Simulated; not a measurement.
**Zr2CCl2 MXene bilayer (AA) in a perpendicular field**

Wanted: the out-of-plane response of the Zr2CCl2 MXene bilayer (AA). A positive field points along +c.

Calculated with an electronic-structure code; plane-wave DFT, PBEsol-D3(BJ), built-in PAW, in the first sound run; inputs show where later runs differ.

This is a report of a sequence of runs, with most program output left out.

## (1) Set-up

The cell holds 10 atoms: 4 Cl, 4 Zr and 2 C. Cell: a = 3.289 Å, b = 3.289 Å, c = 61.766 Å, α = 90.0°, β = 90.0°, γ = 120.0°. Regions: layer 1: Zr2CCl2 MXene, 5 atoms (2 Cl, 2 Zr and 1 C); layer 2: Zr2CCl2 MXene, 5 atoms (2 Cl, 2 Zr and 1 C). Vacuum lies along c.

## (2) Relaxation

The starting cell is a guess, so the in-plane lattice and the atoms are relaxed first, with the slab cut off from its images along the normal.

File input.yaml:

```yaml
crystal:
  lattice:
    - [3.289, 0.0, 0.0]
    - [-1.6445, 2.848357553, 0.0]
    - [0.0, 0.0, 61.7656770306]
  atoms:
    - { symbol: Cl, position: [0.3333333333, 0.6666666667, 0.3756131417] }
    - { symbol: Zr, position: [0.6666666667, 0.3333333333, 0.4042482603] }
    - { symbol: C, position: [0.0, 0.0, 0.4252591491] }
    - { symbol: Zr, position: [0.3333333333, 0.6666666667, 0.4462700379] }
    - { symbol: Cl, position: [0.6666666667, 0.3333333333, 0.4749051565] }
    - { symbol: Cl, position: [0.3333333333, 0.6666666667, 0.5250948435] }
    - { symbol: Zr, position: [0.6666666667, 0.3333333333, 0.5537299621] }
    - { symbol: C, position: [0.0, 0.0, 0.5747408509] }
    - { symbol: Zr, position: [0.3333333333, 0.6666666667, 0.5957517397] }
    - { symbol: Cl, position: [0.6666666667, 0.3333333333, 0.6243868583] }
  periodic: [true, true, false]
kpoints:
  mp_grid: { grid: [12, 12, 1] }
hamiltonian:
  xc: pbesol
  dispersion: d3bj
scf:
  occupations: { method: fermi_dirac, width: 0.05 }
  convergence: { dr2_threshold: 1.0e-09 }
relax:
  f_tol: 0.004
  max_steps: 90
  cell: {}
output:
  write_potential: true
  write_density: true
  volumetric_format: npy
```

Started as:

```
$ dft run input.yaml --threads 4 --pin off --max-ram 12288MiB --backend cpu --events-out ev --progress --plain --runs-dir out
```

It took 1.8 min on 4 threads of Intel Xeon Platinum 8375C at 2.90GHz (Ice Lake), shared host; peak memory 1.6 GiB.

Step by step:

```csv
step,energy less that of the first step (eV),largest force component (eV/Å),volume (Å³)
1,0.0000,1.5732,578.64
2,-0.0649,2.1609,607.19
3,-0.3564,0.3235,601.12
4,-0.3805,0.1105,606.16
5,-0.3825,0.0767,608.49
6,-0.3842,0.0071,607.54
7,-0.3842,0.0043,607.59
8,-0.3842,0.0036,607.59
9*,-0.3889,0.0036,607.59
10,-0.3889,0.0002,607.79
11*,-0.3890,0.0002,607.79
```

Relaxation steps marked * repeat the geometry before them on a plane-wave basis chosen anew for their cell, so energy and pressure can jump there.

The run keeps the 12 symmetry operations that it works with, so distortions that break them were not tested.

```csv
cell as run,before,after,change
a (Å),3.289,3.371,+2.5 %
b (Å),3.289,3.371,+2.5 %
```

The atoms that moved most (Å, along periodic axes as changes of fractional coordinates times the final cell, across vacuum about the mean position):

```csv
atom,dx,dy,dz,length
Zr9,0.000,0.000,-0.358,0.358
Zr2,0.000,0.000,0.358,0.358
Cl1,0.000,0.000,0.355,0.355
Cl10,0.000,0.000,-0.355,0.355
C3,0.000,0.000,0.255,0.255
C8,0.000,0.000,-0.255,0.255
Zr4,0.000,0.000,0.152,0.152
Zr7,0.000,0.000,-0.152,0.152
```

Numbers from this step:

- energy at zero smearing: -21269.7947 eV

The lattice constant a goes from 3.289 to 3.371 Å.

## (3) Atoms held, field 0

A sawtooth potential applies the field, turning back in the middle of the vacuum. With the dipole correction the typed value is the field outside the slab. The induced dipole is small, so the SCF threshold is tight.

The cell differs from the one that the last finished run ended in (c 61.766 → 32.655 Å).

File input.yaml:

```yaml
crystal:
  lattice:
    - [3.3708426283, 0.0, 0.0]
    - [-1.6854213142, 2.9192353483, 0.0]
    - [0.0, 0.0, 32.6550934201]
  atoms:
    - { symbol: Cl, position: [0.3333333333, 0.6666666667, 0.2756078473] }
    - { symbol: Zr, position: [0.6666666667, 0.3333333333, 0.3298613268] }
    - { symbol: C, position: [0.0, 0.0, 0.3664370071] }
    - { symbol: Zr, position: [0.3333333333, 0.6666666667, 0.4030420169] }
    - { symbol: Cl, position: [0.6666666667, 0.3333333333, 0.456939888] }
    - { symbol: Cl, position: [0.3333333333, 0.6666666667, 0.543060112] }
    - { symbol: Zr, position: [0.6666666667, 0.3333333333, 0.5969579831] }
    - { symbol: C, position: [0.0, 0.0, 0.6335629929] }
    - { symbol: Zr, position: [0.3333333333, 0.6666666667, 0.6701386732] }
    - { symbol: Cl, position: [0.6666666667, 0.3333333333, 0.7243921527] }
kpoints:
  mp_grid: { grid: [18, 18, 1] }
  band_path:
    path: [[0, 0, 0], [0.5, 0, 0], [0.33333333, 0.33333333, 0], [0, 0, 0]]
    npoints: 16
hamiltonian:
  xc: pbesol
  dispersion: d3bj
scf:
  occupations: { method: fermi_dirac, width: 0.02585 }
  convergence: { dr2_threshold: 1.0e-10 }
efield:
  axis: 3
  dipole_correction: true
  ramp_position: 0.97
  ramp_width: 0.06
  amplitude: 0
output:
  dos: { projected: true, e_range: [-6, 5] }
  bader: true
  write_potential: true
  write_density: true
  volumetric_format: npy
  elf: true
```

Elapsed: 43 s, on 4 threads; peak memory 1.2 GiB; 2.8 min of CPU time.

Numbers from this step:

```
energy at zero smearing   : -21269.8019 eV
work function, upper face : 4.161 eV
dipole along the normal   : -4.88e-7 e·Å
```

Running mean over a fixed 2.8 Å (it still follows the layers) of the planar mean; the ramp of the sawtooth is left out. Electron's electrostatic potential energy less the Fermi level against z:

z (Å), electron's electrostatic potential energy less the Fermi level (eV) and a bar from the least value:
```
        4        4.2 ##############################
        5        4.2 ##############################
        6        4.1 ##############################
        7        3.6 #############################
        8       -0.4 #####################
        9       -4.4 ##############
       10      -10.0 ####
       11      -10.4 ###
       12      -12.1 
       13      -10.4 ###
       14       -9.9 ####
       15       -4.1 ###############
       16       -1.5 ###################
       17       -1.9 ###################
       18       -6.3 ###########
       19      -10.2 ###
       20      -10.9 ##
       21      -11.8 #
       22      -10.2 ####
       23       -8.8 ######
       24       -2.7 #################
       25        1.1 ########################
       26        4.0 ##############################
       27        4.2 ##############################
       28        4.2 ##############################
       29        4.2 ##############################
```

The density of states has structure finer than the step of the table below, so its rows give means over 0.2 eV, whole bins alone (the curve runs from -6 to 1.91 eV). Peaks (eV: height): -5.61: 17.5, -5.50: 19.8, -4.65: 15.5, -3.66: 15.9, -3.60: 25.7, -3.49: 18.6, -3.11: 19.4.

Density of states against energy, zero at the Fermi level; means over each step:

```csv
energy (eV),density of states (states/eV a cell)
-5.8,9.35
-5.6,12.8
-5.4,11.4
-5.2,6.96
-5.0,8.49
-4.8,9.61
-4.6,10.5
-4.4,3.51
-4.2,2.07
-4.0,4.47
-3.8,8.66
-3.6,14.1
-3.4,10.0
-3.2,12.3
-3.0,8.48
-2.8,2.00
-2.6,0.00966
-2.4,0.0680
-2.2,0.922
-2.0,1.34
-1.8,1.50
-1.6,1.68
-1.4,1.83
-1.2,2.05
-1.0,2.35
-0.8,2.83
-0.6,1.90
-0.4,1.36
-0.2,1.06
0.0,2.93
0.2,3.68
0.4,2.95
0.6,2.69
0.8,2.82
1.0,2.43
1.2,2.15
1.4,2.12
1.6,2.24
1.8,3.77
```

Projected DOS per atom over height of the atomic layer and energy from the Fermi level. Layers: Cl Zr C Zr Cl Cl Zr C Zr Cl from below.

Ten even steps from '_' (0.01 states/eV) to '@' (2.61 states/eV), each cell a mean:
```
__::__::____::__::__
__..__..____..__..__
__..__..____..__..__
__::__::____::__::__
__::__::____::__::__
__..__..____..__..__
__..__..____..__..__
__..__..____..__..__
__..__..____..__..__
__..__..____..__..__
__..__..____..__..__
____________________
____________________
..::**::....::**::..
__==@@==....==@@==__
::--%%--::::--%%--::
....--........--....
--______::::______--
%%..__..%%%%..__..%%
==____..****..____==
@@..__..@@@@..__..@@
%%..__..****..__..%%
```
Columns: height of the atomic layer (Å) from 9 to 23.7 (not evenly spaced); rows upwards: energy from the Fermi level (eV) from -5.96 to 1.87.

Electronic bands along the path, in eV, zero at the Fermi level:

```csv
point,band 39,band 40,band 41,band 42,band 43,band 44,band 45,band 46
Γ,-2.71,-2.71,-0.03,-0.03,-0.03,-0.03,0.35,0.37
halfway,-3.00,-2.97,-1.43,-1.37,0.92,1.06,1.16,1.18
M,-2.82,-2.78,-2.37,-2.31,2.06,2.08,2.99,3.00
halfway,-3.09,-3.08,-1.18,-1.10,1.70,1.72,2.22,2.33
K,-3.10,-3.09,0.42,0.56,0.97,0.97,0.99,0.99
halfway,-3.30,-3.30,-0.84,-0.72,-0.08,-0.07,1.75,1.95
Γ,-2.71,-2.71,-0.03,-0.03,-0.03,-0.03,0.35,0.37
```

ELF in the ca plane at fractional y = 0.333, with atoms of Zr and Cl within 0.2 Å of it. It is the smooth field of the valence electrons, not physical close to the nuclei.

Ten even steps from '0' (0.00) to '9' (0.89), each cell a mean:
```
00000000000000000235531366324421127999840024
00000000000000000001113887732331268889972001
00000000000000000000005843851332278647983000
00000000000000000000004866841332269868983000
00000000000000000123322687522321148999961013
00000000000000001456752133235421114788620146
00000000000000013678874112476423311232100378
00000000000000013688885213676423310110000478
00000000000000002578873112356422112565310268
```
Columns run along c (16.0 Å, from fractional 0.06 to 0.55 of the cell), rows up along a (3.4 Å). Atoms in or near the plane, at fractional coordinates: Zr at (0.33, 0.67), Cl at (0.46, 0.67).

Valence density in the ca plane at fractional y = 0.333, with atoms of Zr and Cl within 0.2 Å of it. It is the smooth field of the valence electrons, not physical close to the nuclei.

Ten steps, logarithmic in the rise over the least value, from '0' (0.0 e/Å³) to '9' (3.8 e/Å³), each cell a mean:
```
00000000000001234446776544443456764212334446
00000000000001122358998643333578876311123469
00000000000000112369999643334677587421112479
00000000000000122369999643334578786421122479
00000000000001233357887544333567775311233458
00000000000012344444555544444445543212344445
00000000000012455543344555555433321113455543
00000000000012455543344555665432221113455543
00000000000012345443444555554444432112455444
```
Columns run along c (16.0 Å, from fractional 0.10 to 0.59 of the cell), rows up along a (3.4 Å). Atoms in or near the plane, at fractional coordinates: Zr at (0.33, 0.67), Cl at (0.46, 0.67).

Electrostatic potential energy in the ca plane at fractional y = 0.333, with atoms of Zr and Cl within 0.2 Å of it. With pseudopotentials it is smooth inside the atoms' cores, unlike the true potential.

Ten even steps from '0' (-51 eV) to '9' (9 eV), each cell a mean:
```
99999999999999999986446899888887679999999876
99999999999999999862002789999862137999999861
99999999999999999850000589999840016999999840
99999999999999999861001689999840027999999850
99999999999999999874225799988874468999999874
99999999999999999987778898888888899999999887
99999999999999988898889988767899999999988998
99999999999999988899999988767899999999988899
99999999999999998988888998777899999999998988
```
Columns run along c (16.0 Å, from fractional 0.10 to 0.59 of the cell; values clipped at the 3rd and 97th percentile), rows up along a (3.4 Å). Atoms in or near the plane, at fractional coordinates: Zr at (0.33, 0.67), Cl at (0.46, 0.67).

The work function of the upper face is 4.16 eV.

## (4) Single point, field 0.1 V/Å

input.yaml: that of step 3 with these lines changed.

```diff
@@ -32,6 +32,4 @@
   ramp_width: 0.06
-  amplitude: 0
+  amplitude: 0.1
 output:
-  dos: { projected: true, e_range: [-6, 5] }
-  bader: true
   write_potential: true
@@ -39,2 +37 @@
   volumetric_format: npy
-  elf: true
```

The job ended after 33 s (4 threads; peak memory 1.1 GiB; 2.1 min of CPU time).

The dipole is 0.0865 e·Å.

## (5) Atoms held, field -0.1 V/Å

input.yaml: that of step 4 with these lines changed.

```diff
@@ -32,3 +32,3 @@
   ramp_width: 0.06
-  amplitude: 0.1
+  amplitude: -0.1
 output:
```

The job ended after 33 s (4 threads; peak memory 1.1 GiB).

The dipole is -0.0865 e·Å.

## (6) Single point, field 0.2 V/Å

input.yaml: that of step 5 with these lines changed.

```diff
@@ -32,3 +32,3 @@
   ramp_width: 0.06
-  amplitude: -0.1
+  amplitude: 0.2
 output:
```

Elapsed: 33 s, on 4 threads; peak memory 1.1 GiB; 2.2 min of CPU time.

The dipole is 0.173 e·Å.

## (7) Single point, field -0.2 V/Å

input.yaml: that of step 6 with these lines changed.

```diff
@@ -32,3 +32,3 @@
   ramp_width: 0.06
-  amplitude: 0.2
+  amplitude: -0.2
 output:
```

Run time: 34 s. Hardware: 4 threads; peak memory 1.1 GiB; 2.2 min of CPU time.

The dipole is -0.173 e·Å.

## (8) Atoms held, field 0.35 V/Å

input.yaml: that of step 7 with these lines changed.

```diff
@@ -32,4 +32,6 @@
   ramp_width: 0.06
-  amplitude: -0.2
+  amplitude: 0.35
 output:
+  dos: { projected: true, e_range: [-6, 5] }
+  bader: true
   write_potential: true
@@ -37 +39,2 @@
   volumetric_format: npy
+  elf: true
```

Wall time 50 s (4 threads); peak memory 1.2 GiB.

The dipole is 0.303 e·Å.

## (9) Response, atoms held

This step: plane-wave DFT, PBEsol-D3(BJ), built-in PAW; response to a field along the normal, atoms held.

The dipoles give the slope, and the difference of two potentials shows where the field is screened.

Numbers from this step:

```yaml
equivalent_conductor_thickness_p_eps_0ae: 15.91 Å
distance_between_the_outer_atoms: 14.66 Å
```

Table of dipole of the cell by applied field:

```csv
applied field (V/Å),dipole of the cell (e·Å)
-0.200,-0.173
-0.100,-0.0865
0.000,-4.9e-7
0.100,0.0865
0.200,0.173
0.350,0.303
```

Local field over the applied field, running mean. From the potentials at -0.1 and 0.1 V/Å; running mean over 2.5 Å. The local field over applied field by z:

```csv
z (Å),local field over applied field
5,0.999
6,0.984
7,0.870
8,0.559
9,0.258
10,0.118
11,0.0736
12,0.0116
13,0.00131
14,0.00130
15,-0.00199
16,-0.00211
17,-0.00208
18,-9.3e-4
19,0.00111
20,0.00310
21,0.0282
22,0.0893
23,0.149
24,0.346
25,0.679
26,0.933
27,0.993
28,0.999
```

Electrons, planar mean, per unit field. Induced electron density against z:

```csv
z (Å),induced electron density (e/Å³ per V/Å)
4.5,1.4e-6
5.0,5.2e-6
5.5,1.8e-5
6.0,6.2e-5
6.5,2.1e-4
7.0,6.5e-4
7.5,0.00183
8.0,0.00355
8.5,0.00274
9.0,9.8e-4
9.5,-4.8e-4
10.0,-6.2e-4
10.5,0.00117
11.0,7.3e-4
11.5,1.1e-4
12.0,1.6e-4
12.5,-6.9e-5
13.0,-1.3e-4
13.5,1.1e-4
14.0,6.1e-5
14.5,-3.4e-5
15.0,1.4e-5
15.5,3.7e-6
16.0,-2.0e-6
16.5,1.2e-6
17.0,5.3e-7
17.5,-2.0e-5
18.0,3.1e-5
18.5,-2.0e-5
19.0,-1.3e-4
19.5,7.3e-5
20.0,9.7e-5
20.5,-8.5e-5
21.0,-1.3e-4
21.5,-3.2e-4
22.0,-0.00140
22.5,1.1e-5
23.0,9.0e-4
23.5,-5.0e-4
24.0,-0.00208
24.5,-0.00374
25.0,-0.00238
25.5,-9.2e-4
26.0,-3.0e-4
26.5,-9.1e-5
27.0,-2.6e-5
27.5,-7.6e-6
28.0,-2.2e-6
```

By hand: between -0.1 and 0.1 V/Å the dipole changes by 0.1730 e·Å, a slope of 0.8652 e·Å²/V. A perfect conductor of thickness t has p = ε₀AEt, so t = 180.95 × 0.8652 / 9.840 = 15.91 Å (e/ε₀ = 180.95 V·Å, A in Å²).

The induced dipole is that of a conductor 15.91 Å thick.

## (10) Relaxing in the field, field 0.1 V/Å

This step: plane-wave DFT, PBEsol-D3(BJ), built-in PAW.

Now the atoms may follow the field. A weak field makes forces of meV/Å to tens of meV/Å, so the force tolerance is set well below the usual one.

input.yaml: that of step 8 with these lines changed.

```diff
@@ -17,6 +17,3 @@
 kpoints:
-  mp_grid: { grid: [18, 18, 1] }
-  band_path:
-    path: [[0, 0, 0], [0.5, 0, 0], [0.33333333, 0.33333333, 0], [0, 0, 0]]
-    npoints: 16
+  mp_grid: { grid: [12, 12, 1] }
 hamiltonian:
@@ -32,6 +29,7 @@
   ramp_width: 0.06
-  amplitude: 0.35
+  amplitude: 0.1
+relax:
+  f_tol: 0.001
+  max_steps: 60
 output:
-  dos: { projected: true, e_range: [-6, 5] }
-  bader: true
   write_potential: true
@@ -39,2 +37 @@
   volumetric_format: npy
-  elf: true
```

It took 36 s on 4 threads; peak memory 0.9 GiB.

Hardly anything moved in the relaxation; the energy changed by under 0.2 meV an atom.

This step gave:

```yaml
energy_at_zero_smearing: -21269.8026 eV
dipole_along_the_normal: 0.08713 e·Å
```

The relaxation took 6 steps and lowered the energy by 5.7e-5 eV; the largest force on the free atoms ends at 8.4e-4 eV/Å.

The dipole is 0.0871 e·Å.

## (11) Field on, atoms free, field -0.1 V/Å

The opposite sign, again from the field-free geometry; the difference of the two cancels what relaxes without a field.

input.yaml: that of step 10 with these lines changed.

```diff
@@ -29,3 +29,3 @@
   ramp_width: 0.06
-  amplitude: 0.1
+  amplitude: -0.1
 relax:
```

The job ended after 37 s (4 threads; peak memory 0.9 GiB).

Hardly anything moved in the relaxation; the energy changed by under 0.2 meV an atom.

This step gave:

```yaml
dipole_along_the_normal: -0.08713 e·Å
```

The relaxation took 6 steps and lowered the energy by 5.7e-5 eV; the largest force on the free atoms ends at 8.4e-4 eV/Å.

The dipole is -0.0871 e·Å.

## (12) Response, atoms relaxed

This step: plane-wave DFT, PBEsol-D3(BJ), built-in PAW; response to a field along the normal, atoms relaxed.

The same analysis on the two relaxed runs holds the ionic part too; their mesh is coarser, so small differences from the held value can come from that.

This step gave:

- equivalent conductor thickness p/(ε₀AE): 16.02 Å

Dipole of the cell against applied field:

```csv
applied field (V/Å),dipole of the cell (e·Å)
-0.1000,-0.0871
0.1000,0.0871
```

Local field over the applied field, running mean. From the potentials at -0.1 and 0.1 V/Å; running mean over 2.5 Å. Table of local field over applied field by z:

```csv
z (Å),local field over applied field
5,0.999
6,0.983
7,0.812
8,0.612
9,0.318
10,0.0717
11,-0.0390
12,0.00178
13,0.0161
14,-0.0105
15,0.0221
16,0.0115
17,0.0141
18,0.0141
19,-0.00113
20,0.0409
21,-0.0228
22,-0.0294
23,0.170
24,0.413
25,0.667
26,0.915
27,0.993
28,0.999
```

The induced electron density oscillates, so the rows of the table below give means over windows of 1 Å about each position, cut where the curve ends. Its maxima inside the range that stand out by 2 % of the span (Å: e/Å³ per V/Å): 8.4: 0.0107, 11.3: 0.00826, 13.6: 0.00313, 17.1: 2.6e-4, 20.0: 0.00172, 22.5: 0.0118. Its minima: 10.2: -0.0118, 12.6: -0.00172, 15.5: -2.6e-4, 19.0: -0.00313, 21.3: -0.00826, 24.2: -0.0107.

Electrons, planar mean, per unit field. Table of induced electron density by z; means over each step:

```csv
z (Å),induced electron density (e/Å³ per V/Å)
5,6.7e-6
6,8.4e-5
7,9.8e-4
8,0.00708
9,8.4e-4
10,-0.0100
11,0.00346
12,0.00156
13,-3.1e-4
14,0.00185
15,2.9e-5
16,-1.2e-4
17,1.7e-4
18,-3.4e-4
19,-0.00196
20,7.2e-4
21,-0.00414
22,0.00216
23,0.00832
24,-0.00571
25,-0.00421
26,-4.3e-4
27,-3.6e-5
28,-3.0e-6
```

The induced dipole is that of a conductor 16.02 Å thick.

(Continued in part 2 of 2.)

[Logs are printed without paths, hosts, clocks, repeated set-up lines and the standing remarks that a program may print on its own settings, such as how far it seeks lower states.]

[Hosts, paths, dates, database ids (printed as entryN), source tags and the programs' standing remarks are cut or masked in the printed files.]

[Maps of the electrostatic potential energy from the program leave out the sawtooth potential of an applied field or a dipole correction, so their vacuum need not be flat; planar profiles and work functions include it.]

[The density of states shown here was stored with 400 of the rows of the run's finer table, so its peaks can read low, often by over a quarter, or be missed, and its means over a window can be off by a tenth or more.]
